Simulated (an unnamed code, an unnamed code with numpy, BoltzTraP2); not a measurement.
## Mg2SO (invented, alpha-NaFeO2 type): electron mobility, acoustic against temperature, fitted and tested on a withheld row

System: Mg2SO (invented, alpha-NaFeO2 type), 1 O, 1 S and 2 Mg in the cell, space group R-3m. Cell as run: a = 5.877, b = 5.877, c = 5.877 Å, angles 33.3, 33.3, 33.3°, 4 atoms. From the study “What limits the mobility in Mg2SO (invented, alpha-NaFeO2 type)”.

Method: DFT PBE, scalar-relativistic, plane waves, PAW (unnamed code). Settings shared by all rows: cutoff 420 eV. The relaxation-time mobilities include in-scattering, computed again from the inputs after a first pass without it. The continuum model cannot tell whether a carrier traps itself on a few atoms, as holes do in many halides and oxides. Two models stand side by side: the polaron model dresses the carrier and counts polar modes alone, while the relaxation-time model keeps the bare mass and adds acoustic and impurity scattering, so their mobilities need not agree. Hellwarth's formula also reads low where kT is well under the phonon energy, by about 3kT/2ħω. These are closed-form models on parabolic, isotropic bands, good for trends.

Models at n = N_ionised = 1e16 cm^-3; no intervalley or optical deformation scattering.

Computed values, one withheld:

```
temperature (K)  electron mobility, acoustic (cm²/Vs)
            100                                578000
            150                                315000
            200                                205000
            300                                     ?
            400                                 72400
            500                                 51800
            700                                 31300
```

Q: Choose a law, fit it, and give the withheld electron mobility, acoustic (temperature = 300 K).

**Law.** Phonon-limited mobilities often follow a power of the temperature over a limited range, a straight line of ln μ against ln T. Only rows from 200 K up are used. In symbols, ln μ = c0 + c1 ln T, with electron mobility, acoustic in cm²/Vs.

**Fit.** Least squares on 4 rows: the means are 6.01388 for ln T and 11.1568 for ln μ; the sums about the means are Sxx = 0.841449 and Sxy = -1.26251. So c1 = Sxy/Sxx = -1.5004 and c0 = 11.1568 − c1 × 6.01388 = 20.18.

```
temperature (K)    ln T     ln μ  computed       fit  computed − fit
            200  5.2983  12.2308    205000  204931.4            68.6
            400  5.9915  11.1900     72400   72428.4           -28.4
            500  6.2146  10.8551     51800   51824.3           -24.3
            700  6.5511  10.3514     31300   31279.9            20.1
```

The exponent is c1 = -1.5, so μ goes as T^-1.5 over this range. This recovers the T^(−3/2) law that the deformation-potential formula has built in.

**Prediction.** At temperature = 300 K, ln T = 5.7038, the fit gives ln μ = 11.6220, so the law predicts 111526.6 cm²/Vs. The computed value is 111000 cm²/Vs, 526.6 below the prediction (0.5 % of it). The row lies between fitted rows, so this is an interpolation.

Measured cost of this study's runs, whether or not they are used above (PBE, Mg2SO, 4 atoms), all on 2 threads of Intel Xeon 6975P-C (Granite Rapids), shared host:

| program | run | k-mesh | cutoff | dense mesh | runs | wall time |
| --- | --- | --- | --- | --- | --- | --- |
| unnamed code | SCF | 6×6×6 | 420 eV | – | 1 | 1.4 s |
| unnamed code | cell relaxation | 9×9×9 | 420 eV | – | 3 | 4.6 to 6.6 s each |
| unnamed code | SCF | 9×9×9 | 420 eV | – | 3 | 1.1 to 4.5 s each |
| unnamed code | SCF, dense-mesh levels and bands, from a saved state | 9×9×9 | 420 eV | 18×18×18 | 1 | 6.9 s |
| unnamed code | SCF and states at listed k-points, from a saved state | 9×9×9 | 420 eV | – | 1 | 2.4 s |
| BoltzTraP2 | BoltzTraP2 interpolation and integration | – | – | 18×18×18 | 1 | 4.3 s |
| unnamed code | relaxation of atoms and states at listed k-points | 9×9×9 | 420 eV | – | 6 | 3 to 13 s each |
| unnamed code | DFPT phonons | 9×9×9 | 420 eV | – | 1 | 97 s |

[Launcher and loader lines and one remark on files are left out of these logs.]

[Logs are printed without paths, hosts, clocks, repeated set-up lines and the standing remarks that a program may print on its own settings, such as how far it seeks lower states.]

[Hosts, paths, dates, database ids (printed as entryN), source tags and the programs' standing remarks are cut or masked in the printed files.]
